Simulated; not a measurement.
Records of electronic-structure calculations.

```xyz
17
Lattice="5.105 0.000 0.000 2.553 4.421 0.000 0.000 0.000 25.457" Properties=species:S:1:pos:R:3 subject="Simulated STM of Cu(111)-(2x2)-Li, hcp site" method="plane-wave DFT, LDA, built-in PAW; Tersoff-Hamann images (and 1 further level or step)" program="unnamed code" settings_of_one_run="cutoff 420 eV, 12×12×1 k-mesh, Fermi-Dirac occupations, smearing width 0.05 eV, surface Cu(111)-(2x2)-Li, hcp site, biases (-0.2, -0.7, -1.5, 0.2, 0.7, 1.5) V, heights (3, 4.5) Å" cost="4 runs, 3.1 min in all on 4 threads of Intel Xeon 6975P-C (Granite Rapids), shared host (the runs of this entry)" notes="The program’s warnings: xc potential rough in thin density. The in-plane cell was held at the value typed in, not relaxed." work_function="2.25 eV" filled_states_sample_bias_minus_0p2_v_setpoint_the_mean_density_at_3_a="corrugation 0.20 Å, highest over Li" filled_states_sample_bias_minus_0p2_v_setpoint_the_mean_density_at_4p5_a="corrugation 0.070 Å, highest over Li" filled_states_sample_bias_minus_0p7_v_setpoint_the_mean_density_at_3_a="corrugation 0.17 Å, highest over Li" filled_states_sample_bias_minus_0p7_v_setpoint_the_mean_density_at_4p5_a="corrugation 0.060 Å, highest over Li" filled_states_sample_bias_minus_1p5_v_setpoint_the_mean_density_at_3_a="corrugation 0.15 Å, highest over Li" filled_states_sample_bias_minus_1p5_v_setpoint_the_mean_density_at_4p5_a="corrugation 0.055 Å, highest over Li" empty_states_sample_bias_plus_0p2_v_setpoint_the_mean_density_at_3_a="corrugation 0.22 Å, highest over Li" empty_states_sample_bias_plus_0p2_v_setpoint_the_mean_density_at_4p5_a="corrugation 0.078 Å, highest over Li" empty_states_sample_bias_plus_0p7_v_setpoint_the_mean_density_at_3_a="corrugation 0.19 Å, highest over Li" empty_states_sample_bias_plus_0p7_v_setpoint_the_mean_density_at_4p5_a="corrugation 0.067 Å, highest over Li"
Cu    0.000    0.000    8.500
Cu    1.276    2.211    8.500
Cu    2.553    0.000    8.500
Cu    3.829    2.211    8.500
Cu    1.276    0.737   10.584
Cu    2.553    2.948   10.584
Cu    3.829    0.737   10.584
Cu    5.105    2.948   10.584
Cu    2.553    1.474   12.547
Cu    3.821    3.689   12.553
Cu    5.105    1.464   12.553
Cu    6.390    3.689   12.553
Cu    0.000    0.000   14.586
Cu    1.264    2.218   14.509
Cu    2.553   -0.014   14.509
Cu    3.841    2.218   14.509
Li    2.553    1.474   16.483
```

[Logs are printed without paths, hosts, clocks, repeated set-up lines and the standing remarks that a program may print on its own settings, such as how far it seeks lower states.]

[Hosts, paths, dates, database ids (printed as entryN), source tags and the programs' standing remarks are cut or masked in the printed files.]
